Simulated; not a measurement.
# Gate voltage at the highest density: 2H-WSSe monolayer

A layer charged from two gates alike needs a voltage that grows with the carrier density; the slope is e over the total capacitance.

Set-up. Plane waves with PAW datasets (the program's set soft_2), PBE-D3(BJ); isolated slab, charged sheets 6 Å from the outer atoms behind model barriers, atoms held, Fermi-Dirac smearing of 0.02585 eV. The voltage is that of the gates (their mean) against the layer's Fermi level, from the uncharged case, which has a gap of 1.79 eV.

| run | added electrons (10¹³ per cm²) | gate voltage (V) |
| --- | --- | --- |
| run 1 | 0.50 | 1.07 |
| run 2 | 2.00 | 1.76 |
| run 3 | 6.00 | ? |

**Question.** What value belongs in the row marked “?”, and how far can the other rows tell?

Two rows fix a line: slope = (1.76 − 1.07) / (2.00 − 0.50) = 0.4600, intercept 0.8400. The capacitance is 1.602/0.4600 = 3.48 µF/cm², against 2.95 µF/cm² for plates 6 Å apart in vacuum on both sides; it is the larger, as where the added charge has its centre outside the outer atoms (not examined here). The intercept is mostly the shift of the Fermi level from inside the gap to the band edge. At 6.00 it gives 0.4600 × 6.00 + 0.8400 = 3.60 V, beyond the rows fitted. Rounding of the rows alone allows about ±0.032 V there; two rows can't show whether the line holds.

The run itself gives 3.50 V: a miss of −0.10 V, or 2.9 % of the value. The capacitance rises a little towards the highest density.

**Limits.** The gates are model sheets, not atoms, and low densities sample few k-points. Spin-orbit coupling is left out, which changes the bands of elements this heavy.

Wall times in the study that this comes from, which may hold more runs than are used here (PBE-D3(BJ), WSeS, 3 atoms, cutoff 420 eV), all on 4 threads of Arm Neoverse V2, shared host:

| run | charge | k-mesh | wall time |
| --- | --- | --- | --- |
| cell relaxation | 0 | 12×12×1 | 17 s |
| SCF, bands and DOS | 0 | 54×54×1 | 74 s |
| SCF | -0.004494 | 54×54×1 | 75 s |
| SCF | +0.004494 | 54×54×1 | 72 s |
| SCF | -0.017974 | 54×54×1 | 68 s |
| SCF | +0.017974 | 54×54×1 | 71 s |
| SCF, bands and DOS | -0.05392 | 54×54×1 | 71 s |
| SCF, bands and DOS | +0.05392 | 54×54×1 | 73 s |
| relaxation of atoms | +0.05392 | 18×18×1 | 18 s |
| relaxation of atoms | -0.05392 | 18×18×1 | 19 s |
